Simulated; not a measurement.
# Simulated STM of 1T-SbSI, 2 layers, AB, part 3 of 4

Aim: Tersoff-Hamann images and vacuum spectra of 1T-SbSI, 2 layers, AB.

Plane-wave DFT, PBE-D4, built-in PAW (the session's first sound run).

So far. Step 2 (Relaxing the slab): The lattice constant a goes from 4.137 to 4.019 Å.

### 3. Images and spectra (continued)

Level of this step: plane-wave DFT, PBE-D4, built-in PAW; Tersoff-Hamann images.

Band density in the ca plane at fractional y = 0.000, with atoms of Sb and I within 0.2 Å of it.

Ten even steps from '0' (-0.32 × 1e-2 Å⁻³) to '9' (2.35 × 1e-2 Å⁻³), each cell a mean:
```
11111111111111111111112210111111136768676321
11111111111111111111111222111111124898874211
11111111111111111111111121111111113589852111
11111111111111111111111111111111112345421122
11111111111111111112111111112211111122211232
11111111111111111112211111112211111112111232
11111111111111111111111111111111111233221222
11111111111111111111111111111111112467632122
11111111111111111111111222111111124799963211
11111111111111111111112221111111125877775311
11111111111111111111112210011111136769666321
```
Columns run along c (16.0 Å, from fractional 0.06 to 0.65 of the cell), rows up along a (4.0 Å). Atoms in or near the plane, at fractional coordinates: Sb at (0.39, 0.00), I at (0.56, 0.00).

Band density in the ca plane at fractional y = 0.000, with atoms of Sb and I within 0.2 Å of it.

Values in Å⁻³, 6 rows by 16 columns, each cell a mean:
```
 0.000  0.000  0.000  0.000  0.003  0.003  0.029  0.014  0.013  0.003  0.016  0.058  0.049  0.012  0.004  0.006
 0.000  0.000  0.000  0.001  0.007  0.011  0.009  0.017  0.008  0.007  0.009  0.056  0.043  0.009  0.008  0.015
 0.000  0.000  0.000  0.001  0.013  0.028  0.007  0.005  0.023  0.016  0.003  0.011  0.007  0.013  0.008  0.028
 0.000  0.000  0.000  0.001  0.012  0.024  0.006  0.005  0.019  0.014  0.004  0.019  0.013  0.011  0.009  0.025
 0.000  0.000  0.000  0.001  0.006  0.008  0.014  0.026  0.008  0.005  0.012  0.068  0.053  0.009  0.007  0.011
 0.000  0.000  0.000  0.000  0.002  0.002  0.032 -0.003  0.014  0.003  0.016  0.051  0.043  0.013  0.004  0.004
```
Columns run along c (16.0 Å, from fractional 0.12 to 0.71 of the cell), rows up along a (4.0 Å). Atoms in or near the plane, at fractional coordinates: Sb at (0.39, 0.00), I at (0.56, 0.00).

Band density in the ca plane at fractional y = 0.000, with atoms of Sb and I within 0.2 Å of it.

Values in Å⁻³, 6 rows by 16 columns, each cell a mean:
```
0.00 0.00 0.00 0.00 0.01 0.01 0.05 0.03 0.02 0.01 0.07 0.19 0.18 0.05 0.01 0.01
0.00 0.00 0.00 0.00 0.03 0.06 0.03 0.03 0.02 0.02 0.03 0.16 0.14 0.03 0.02 0.03
0.00 0.00 0.00 0.00 0.05 0.12 0.04 0.01 0.05 0.03 0.01 0.03 0.03 0.02 0.03 0.06
0.00 0.00 0.00 0.00 0.05 0.11 0.03 0.01 0.04 0.03 0.01 0.05 0.05 0.02 0.03 0.05
0.00 0.00 0.00 0.00 0.02 0.04 0.04 0.05 0.02 0.01 0.04 0.20 0.17 0.04 0.01 0.02
0.00 0.00 0.00 0.00 0.01 0.01 0.05 0.01 0.02 0.01 0.08 0.18 0.17 0.06 0.01 0.01
```
Columns run along c (16.0 Å, from fractional 0.12 to 0.71 of the cell), rows up along a (4.0 Å). Atoms in or near the plane, at fractional coordinates: Sb at (0.39, 0.00), I at (0.56, 0.00).

Over the biases and setpoints the corrugation runs from 0.11 to 0.94 Å.

### 4. Another functional: hamiltonian.xc = "rpbe"

This step: plane-wave DFT, RPBE, built-in PAW; Tersoff-Hamann images, but for the change named below.

The geometry is kept and the functional is RPBE; other changes against the main runs: but for the change named below files and no dispersion term, which doesn't act on the electrons.

File input.yaml:

```yaml
crystal:
  lattice:
    - [4.0187200831, 0.0, 0.0]
    - [-2.0093600416, 3.4803136827, 0.0]
    - [0.0, 0.0, 27.0532290972]
  atoms:
    - { symbol: I, position: [0.6666666667, 0.3333333333, 0.3141953949] }
    - { symbol: Sb, position: [0.0, 0.0, 0.3934518483] }
    - { symbol: S, position: [0.3333333333, 0.6666666667, 0.4426485247] }
    - { symbol: I, position: [0.0, 0.0, 0.5572949866] }
    - { symbol: Sb, position: [0.3333333333, 0.6666666667, 0.6365712616] }
    - { symbol: S, position: [0.6666666667, 0.3333333333, 0.6858046051] }
kpoints:
  mp_grid: { grid: [18, 18, 1] }
hamiltonian:
  xc: rpbe
scf:
  occupations: { method: fermi_dirac, width: 0.05 }
  convergence: { dr2_threshold: 1.0e-09 }
  n_extra_bands: 13
efield:
  axis: 3
  dipole_correction: true
  ramp_position: 0.97
  ramp_width: 0.06
output:
  band_densities: [{ e_range: [-1.5, 0] }, { e_range: [0, 1.5] }]
  write_potential: true
  write_density: true
  volumetric_format: npy
```

Launch:

```sh
$ dft run input.yaml --threads 4 --pin off --max-ram 6144MiB --backend cpu --events-out ev --progress --plain --runs-dir out
```

Numbers of over 12 decimals in the logs are rounded to 6 here.

The program printed:

```text
[...]
Crystal: 6 atoms, lattice volume = 378.377 Å³
Basis set: ecut = 420 eV, 7435 PW (Γ)
Bands: 51, of which v1, the nominal top of the filled ones, is band 38 counted from 1 (37 counted from 0)
Symmetry: 6 space group operations
[...]
k-points: 37 of 324 (time reversal used)
[...]
SCF iter   1: F=—  HF=-29843.013731 eV  |F-HF|=—  |Δ(HF+E_count)|=         —  Δρ=2.15e-3  dr2=6.30e-2  ethr=1.77e-3  p=-0.023 e·Å  D=-1.09e-2 V/Å  ΔV_dip=0.30 eV  dr2_dipole=5.75e-3  V_vac-E_F(+/−)=4.78/4.49 eV  ⟨swp⟩=12.3  Hψ=10344  notcnv=0  defer=37
[...]
SCF iter  14: F=-29843.010880 eV  HF=-29843.010880 eV  |F-HF|=1.53e-10  |Δ(HF+E_count)|=  3.27e-11  Δρ=8.19e-8  dr2=1.55e-10  ethr=1.32e-12  p=-0.058 e·Å  D=-2.76e-2 V/Å  ΔV_dip=0.75 eV  dr2_dipole=3.71e-11  V_vac-E_F(+/−)=5.20/4.45 eV  ⟨swp⟩=2.0  Hψ=2475  notcnv=0
SCF 1 converged in 14 iterations: F = -29843.010880 eV  dr2 = 1.55e-10
[...]
SCF converged after 14 iterations
Free energy (F): -29843.010880 eV
[...]
Internal energy: -29843.010880 eV  (E = F + TS)
E sigma→0 (E₀):  -29843.010880 eV
Entropy (-TS):   -0.000000 eV (-0.000 meV/atom)
Fermi energy:    1.218923 eV
Dipole field:    D = -0.027571 V/Å  (p = -0.057653 e·Å, saw-weighted, corrected)
Work function:   Φ+ = 5.1998 eV   Φ− = 4.4538 eV
[...]
--- Band table (eV; the first three rows and the last of 37) ---
  k-point 0: bands = [... 34 lower, -0.4056, -0.1238, -0.1238, 0.0146, 1.8191, 2.2937, 2.4947, 2.4947, ... 9 higher]
  k-point 1: bands = [... 34 lower, -0.4230, -0.1358, -0.1241, 0.1501, 1.9179, 2.3252, 2.5182, 2.5489, ... 9 higher]
  k-point 2: bands = [... 34 lower, -0.4661, -0.1744, 0.0649, 0.3605, 2.0056, 2.3501, 2.6787, 2.6968, ... 9 higher]
  k-point 36: bands = [... 34 lower, -1.3499, -1.2481, -0.2042, 0.0849, 3.2806, 3.3260, 3.7203, 3.8192, ... 9 higher]
--- Band densities, each state counted as filled ---
  window                                       electrons  max residual (eV)  cut levels
  e_range: [-1.5, 0]                            3.265432             4.2e-6           0
  e_range: [0, 1.5]                             2.728395             3.6e-4           0
```

Elapsed: 23 s, on 4 threads of Arm Neoverse V2, shared host; peak memory 1.2 GiB; 91 s of CPU time.

This step gave:

| Property | Result |
| --- | --- |
| dipole along the normal | -0.05765 e·Å |
| decay constant at -1.5 V | 1.339 Å⁻¹ |
| decay constant at +1.5 V | 1.076 Å⁻¹ |
| step between the vacuum levels | 0.7459 eV |

Tip height over the top atom over a1 and a2. Constant current at the density 1.997e-04 e/Å^3, sample bias -1.5 V.

Values in Å, 12 rows by 16 columns, each cell a mean:
```
2.17 2.20 2.25 2.31 2.37 2.41 2.44 2.46 2.45 2.43 2.40 2.35 2.29 2.23 2.19 2.16
2.26 2.25 2.26 2.27 2.29 2.30 2.32 2.32 2.31 2.30 2.28 2.27 2.26 2.26 2.26 2.26
2.36 2.32 2.28 2.24 2.21 2.19 2.19 2.20 2.22 2.25 2.29 2.33 2.36 2.39 2.40 2.39
2.45 2.38 2.31 2.22 2.16 2.12 2.13 2.19 2.26 2.34 2.41 2.47 2.50 2.52 2.52 2.50
2.51 2.43 2.33 2.22 2.15 2.14 2.20 2.30 2.40 2.49 2.56 2.60 2.63 2.63 2.61 2.57
2.53 2.43 2.33 2.23 2.19 2.23 2.33 2.44 2.53 2.61 2.67 2.70 2.71 2.70 2.66 2.61
2.52 2.41 2.31 2.24 2.26 2.34 2.46 2.56 2.64 2.70 2.74 2.75 2.75 2.72 2.68 2.61
2.47 2.37 2.28 2.27 2.34 2.44 2.55 2.64 2.70 2.75 2.77 2.78 2.76 2.72 2.66 2.58
2.40 2.30 2.26 2.31 2.41 2.51 2.61 2.68 2.73 2.76 2.77 2.76 2.73 2.67 2.60 2.51
2.30 2.24 2.25 2.34 2.45 2.54 2.62 2.68 2.72 2.74 2.73 2.71 2.66 2.59 2.51 2.41
2.20 2.19 2.25 2.36 2.45 2.54 2.60 2.65 2.67 2.67 2.66 2.62 2.56 2.48 2.39 2.29
2.14 2.17 2.25 2.34 2.43 2.49 2.54 2.57 2.58 2.57 2.54 2.49 2.43 2.34 2.25 2.18
```
Columns: a1 from 0 to 0.963; rows upwards: a2 from 0 to 0.963.

Tip height over the top atom over a1 and a2. Constant current at the density 2.065e-04 e/Å^3, sample bias +1.5 V.

Ten even steps from '_' (2.34 Å) to '@' (2.63 Å):
```
______....::--====++++**********++++====--::....______
____....::::--====++++++++++++++++====--::::....______
__....::::----====++++++++++++++====----::::....______
....::::----====++++++++++++++++====----::::..........
::::::----======++++++++++++++======----::::::::::::::
--------======++++++++++++++++======--------::::::::::
--==========++++++++++++++++++==========--------------
========++++++++++++++++++++++++======================
++++++++++++++++++++++++++++++++++++++++++++++++++++++
++++++++++++++++++++++++++++++++++++++++**********++++
****++++++++++++++++++++++++++************************
****++++++++++++++++++++++++******##################**
****++++++++++++++++++++++****######%%%%%%%%%%%%######
****++++++++++++++++++++****####%%%%%%%%%%%%%%%%%%####
****++++++======++++++****####%%%%@@@@@@@@@@@@%%%%####
**++++============++++****##%%%%@@@@@@@@@@@@@@%%%%##**
++++==============++++**####%%@@@@@@@@@@@@@@@@%%####**
++====--------====++++**##%%%%@@@@@@@@@@@@@@%%%%##**++
====----------====++++**##%%%%@@@@@@@@@@@@%%%%##**++++
----::::::::----==++****##%%%%@@@@@@@@@@%%%%##****++==
--::::::::::----==++****##%%%%@@@@@@@@%%%%##****++==--
::........::::--==++****##%%%%@@@@@@%%%%##****++==--::
..........::::--==++****##%%%%%%%%%%%%##****++==--::::
________..::::--==++****####%%%%%%####****++==--::::..
________..::::--==++++**############**++++==--::::..__
________..::::--==++++****######****++++==--::::..____
________..::----==++++************++++==----::..______
```
Columns: a1 from 0 to 0.963; rows upwards: a2 from 0 to 0.963.

The gap is 1.33 eV.

### 5. Another functional: hamiltonian.xc = "hse06"

This step: plane-wave DFT, HSE06, built-in PAW; Tersoff-Hamann images, but for the change named below.

The geometry is kept and the functional is HSE06; other changes against the main runs: but for the change named below files, k-mesh 18×18×1 → 8×8×1 and no dispersion term, which doesn't act on the electrons.

Edit input.yaml of step 4 so:

```diff
@@ -13,5 +13,5 @@
 kpoints:
-  mp_grid: { grid: [18, 18, 1] }
+  mp_grid: { grid: [8, 8, 1] }
 hamiltonian:
-  xc: rpbe
+  xc: hse06
 scf:
```

The program printed:

```text
[...]
Crystal: 6 atoms, lattice volume = 378.377 Å³
Basis set: ecut = 420 eV, 7435 PW (Γ)
Bands: 51, of which v1, the nominal top of the filled ones, is band 38 counted from 1 (37 counted from 0)
Symmetry: 6 space group operations
[...]
k-points: 10 of 64 (time reversal used)
[...]
SCF iter   1: F=—  HF=-29800.448376 eV  |F-HF|=—  |Δ(HF+E_count)|=         —  Δρ=1.28e-3  dr2=3.66e-2  ethr=1.77e-3  p=-0.023 e·Å  D=-1.09e-2 V/Å  ΔV_dip=0.30 eV  dr2_dipole=8.00e-3  V_vac-E_F(+/−)=4.91/4.61 eV  ⟨swp⟩=16.3  Hψ=2659  notcnv=0
[...]
SCF iter   6: F=-29800.445371 eV  HF=-29800.445236 eV  |F-HF|=1.34e-4  |Δ(HF+E_count)|=   2.02e-4  Δρ=1.47e-4  dr2=6.36e-5  ethr=7.79e-8  p=-0.055 e·Å  D=-2.62e-2 V/Å  ΔV_dip=0.71 eV  dr2_dipole=5.74e-7  V_vac-E_F(+/−)=5.30/4.59 eV  ⟨swp⟩=4.2  Hψ=2029  notcnv=0  defer=3
SCF 1 stopped early in 6 iterations: F = -29800.445371 eV  dr2 = 6.36e-5
[...]
Exchange kernel: α = 0.2500, screened, ω = 0.2079 Å⁻¹, Wigner–Seitz truncation, v(0) = 1046.9245 eV·Å³, q-mesh 8×8×1, nearest image of the exchange supercell L = 27.05 Å, pair-density grid 20×20×120, without the augmentation charges, whose exchange is taken in its separable form by FFT convolution over the k-point mesh (sized by the pseudopotential files, 24×24×192 at the most), smooth part of the exact exchange by density-matrix convolution
Frozen-core exchange: fock
SCF iter   1: F=—  HF=-29818.931542 eV  |F-HF|=—  |Δ(HF+E_count)|=         —  Δρ=3.01e-3  dr2=1.03e-1  ethr=8.36e-7  p=-0.055 e·Å  D=-2.62e-2 V/Å  ΔV_dip=0.71 eV  dr2_dipole=1.36e-2  V_vac-E_F(+/−)=5.39/4.68 eV  ⟨swp⟩=18.2  Hψ=2846  notcnv=4
efield: sawtooth ramp at fractional position 0.9700 (kept from the solve that this one continues, or follows in the run), width 0.0600; the density the first Hamiltonian is built on has a dipole p = -0.055 e·Å; the dipole correction subtracts the counter field D = -2.62e-2 V/Å, which shifts the + side's vacuum level by +0.71 eV against the − side's; the planar-averaged density in the ramp window peaks in size at 1.0e-5 e/Å³
[...]
SCF iter   2: F=—  HF=-29818.990233 eV  |F-HF|=—  |Δ(HF+E_count)|=   5.87e-2  Δρ=3.63e-3  dr2=5.60e-1  ethr=8.36e-7  p=0.064 e·Å  D=3.08e-2 V/Å  ΔV_dip=-0.83 eV  dr2_dipole=2.98e-1  V_vac-E_F(+/−)=4.81/5.64 eV  ⟨swp⟩=6.6  Hψ=2234  notcnv=0  defer=27  κ⁻¹=1.0e0(r=1)
[...]
SCF iter   9: F=-29818.921449 eV  HF=-29818.921449 eV  |F-HF|=3.39e-7  |Δ(HF+E_count)|=   6.11e-6  Δρ=1.57e-5  dr2=1.27e-6  ethr=2.14e-8  p=-0.045 e·Å  D=-2.13e-2 V/Å  ΔV_dip=0.58 eV  dr2_dipole=7.30e-8  V_vac-E_F(+/−)=5.41/4.83 eV  ⟨swp⟩=4.0  Hψ=1033  notcnv=0
SCF 2 stopped early in 9 iterations: F = -29818.921449 eV  dr2 = 1.27e-6
hybrid outer 1: dexx = +1.526e-2 eV, tail = 9.79e-5 eV
[...]
Frozen-core exchange: fock
SCF iter   1: F=—  HF=-29818.920691 eV  |F-HF|=—  |Δ(HF+E_count)|=         —  Δρ=2.63e-5  dr2=8.99e-6  ethr=6.44e-7  p=-0.045 e·Å  D=-2.13e-2 V/Å  ΔV_dip=0.58 eV  dr2_dipole=1.87e-6  V_vac-E_F(+/−)=5.41/4.83 eV  ⟨swp⟩=9.0  Hψ=1381  notcnv=0
[...]
SCF iter   9: F=-29818.920692 eV  HF=-29818.920692 eV  |F-HF|=1.56e-10  |Δ(HF+E_count)|=   4.45e-9  Δρ=3.72e-7  dr2=4.44e-10  ethr=1.35e-12 (applied; sched 1.00e-12)  p=-0.044 e·Å  D=-2.12e-2 V/Å  ΔV_dip=0.57 eV  dr2_dipole=4.91e-13  V_vac-E_F(+/−)=5.41/4.83 eV  ⟨swp⟩=4.0  Hψ=1266  notcnv=0
SCF 3 converged in 9 iterations: F = -29818.920692 eV  dr2 = 4.44e-10
hybrid outer 2: dexx = +1.144e-6 eV, tail = 1.86e-8 eV, Δε = 3.48e-3 eV (about 7.90e-5 eV left of the loop's levels)
[...]
hybrid SCF converged: 2 outer / 18 inner (+6 warm-up), last move |dexx| = 1.14e-6 eV, tail = 1.86e-8 eV
Stability not checked: this state was not tested for a lower state beside it, because the functional holds exact exchange (a hybrid, or Hartree-Fock), whose exchange loop this test does not read (fock_operator; see scf.lower_state_search)
Free energy (F): -29818.920692 eV
Frozen-core exchange: fock
[...]
Internal energy: -29818.920692 eV  (E = F + TS)
E sigma→0 (E₀):  -29818.920692 eV
Fermi energy:    0.937932 eV
Dipole field:    D = -0.021196 V/Å  (p = -0.044321 e·Å, saw-weighted, corrected)
Work function:   Φ+ = 5.4080 eV   Φ− = 4.8345 eV
[...]
--- Band table (eV; the first three rows and the last of 10) ---
  k-point 0: bands = [... 34 lower, -1.0277, -0.8167, -0.8167, -0.4994, 1.8406, 2.2306, 2.5635, 2.5635, ... 9 higher]
  k-point 1: bands = [... 34 lower, -1.1103, -0.8889, -0.4072, -0.1319, 2.0098, 2.2848, 2.8383, 2.8642, ... 9 higher]
  k-point 2: bands = [... 34 lower, -1.3357, -1.0929, -0.6194, -0.3365, 2.1604, 2.5578, 3.3480, 3.6144, ... 9 higher]
  k-point 9: bands = [... 34 lower, -2.1009, -1.9709, -0.8213, -0.4566, 3.3197, 3.4010, 3.8059, 3.8316, ... 9 higher]
--- Band densities, each state counted as filled ---
  window                                       electrons  max residual (eV)  cut levels
  e_range: [-1.5, 0]                            1.718750             1.4e-4           0
  e_range: [0, 1.5]                             1.093750             7.8e-5           0
```

Elapsed: 2.3 min, on 4 threads; peak memory 5.4 GiB.

This step gave:

* gap on the k-mesh: 1.897 eV
* dipole along the normal: -0.04432 e·Å
* decay constant at -1.5 V: 1.354 Å⁻¹
* decay constant at +1.5 V: 1.058 Å⁻¹
* step between the vacuum levels: 0.5734 eV
* ionisation energy, upper face: 6.402 eV
* electron affinity, upper face: 4.505 eV
* ionisation energy, lower face: 5.829 eV

Tip height over the top atom over a1 and a2. Constant current at the density 1.159e-04 e/Å^3, sample bias -1.5 V.

Values in Å, 12 rows by 16 columns, each cell a mean:
```
2.06 2.11 2.19 2.28 2.36 2.42 2.46 2.47 2.47 2.44 2.40 2.33 2.26 2.17 2.09 2.05
2.20 2.21 2.23 2.26 2.30 2.33 2.35 2.35 2.34 2.31 2.28 2.25 2.22 2.20 2.20 2.19
2.34 2.31 2.28 2.26 2.24 2.24 2.24 2.24 2.25 2.26 2.29 2.31 2.34 2.36 2.37 2.36
2.44 2.39 2.33 2.26 2.21 2.19 2.20 2.23 2.29 2.35 2.41 2.46 2.50 2.51 2.51 2.49
2.51 2.44 2.36 2.27 2.21 2.20 2.25 2.33 2.42 2.50 2.56 2.60 2.63 2.63 2.61 2.58
2.54 2.45 2.36 2.27 2.23 2.27 2.36 2.46 2.55 2.62 2.67 2.70 2.71 2.70 2.67 2.62
2.53 2.43 2.33 2.26 2.28 2.36 2.47 2.57 2.64 2.70 2.74 2.76 2.75 2.73 2.68 2.62
2.48 2.37 2.28 2.26 2.34 2.44 2.55 2.64 2.70 2.75 2.77 2.78 2.76 2.72 2.66 2.59
2.38 2.28 2.23 2.28 2.39 2.51 2.61 2.68 2.73 2.76 2.77 2.76 2.73 2.67 2.60 2.51
2.25 2.18 2.19 2.31 2.43 2.53 2.62 2.68 2.72 2.74 2.73 2.71 2.66 2.59 2.50 2.38
2.11 2.09 2.18 2.32 2.43 2.53 2.60 2.65 2.67 2.68 2.66 2.62 2.56 2.46 2.35 2.23
2.01 2.07 2.18 2.31 2.41 2.49 2.55 2.58 2.59 2.58 2.55 2.49 2.41 2.30 2.18 2.07
```
Columns: a1 from 0 to 0.963; rows upwards: a2 from 0 to 0.963.

Tip height over the top atom over a1 and a2. Constant current at the density 5.325e-05 e/Å^3, sample bias +1.5 V.

Values in Å, 12 rows by 16 columns, each cell a mean:
```
2.43 2.44 2.45 2.47 2.49 2.50 2.52 2.52 2.52 2.51 2.50 2.48 2.46 2.45 2.44 2.43
2.45 2.46 2.48 2.50 2.51 2.53 2.54 2.54 2.53 2.52 2.50 2.48 2.46 2.45 2.44 2.44
2.47 2.48 2.50 2.52 2.54 2.55 2.55 2.55 2.54 2.52 2.50 2.48 2.47 2.45 2.45 2.45
2.49 2.50 2.52 2.54 2.55 2.56 2.56 2.55 2.54 2.52 2.50 2.48 2.47 2.47 2.47 2.47
2.51 2.52 2.54 2.55 2.56 2.56 2.55 2.54 2.53 2.51 2.50 2.49 2.49 2.49 2.49 2.49
2.51 2.52 2.53 2.54 2.55 2.54 2.53 2.52 2.51 2.51 2.51 2.51 2.51 2.51 2.51 2.51
2.51 2.52 2.52 2.53 2.53 2.52 2.51 2.51 2.51 2.52 2.53 2.54 2.53 2.53 2.52 2.51
2.50 2.50 2.50 2.50 2.50 2.50 2.50 2.50 2.52 2.53 2.55 2.55 2.54 2.52 2.51 2.50
2.47 2.47 2.47 2.47 2.47 2.48 2.49 2.51 2.52 2.54 2.54 2.54 2.52 2.50 2.49 2.48
2.45 2.45 2.45 2.45 2.46 2.47 2.49 2.51 2.52 2.53 2.53 2.52 2.50 2.48 2.47 2.46
2.44 2.44 2.44 2.45 2.46 2.47 2.49 2.50 2.51 2.51 2.51 2.49 2.48 2.46 2.45 2.44
2.43 2.43 2.44 2.45 2.47 2.48 2.50 2.51 2.51 2.51 2.50 2.48 2.47 2.45 2.44 2.43
```
Columns: a1 from 0 to 0.963; rows upwards: a2 from 0 to 0.963.

The gap is 1.90 eV, with the valence edge 6.40 eV and the conduction edge 4.51 eV under the upper vacuum level.

(Continued in part 4 of 4.)

[Logs are printed without paths, hosts, clocks, repeated set-up lines and the standing remarks that a program may print on its own settings, such as how far it seeks lower states.]

[Hosts, paths, dates, database ids (printed as entryN), source tags and the programs' standing remarks are cut or masked in the printed files.]
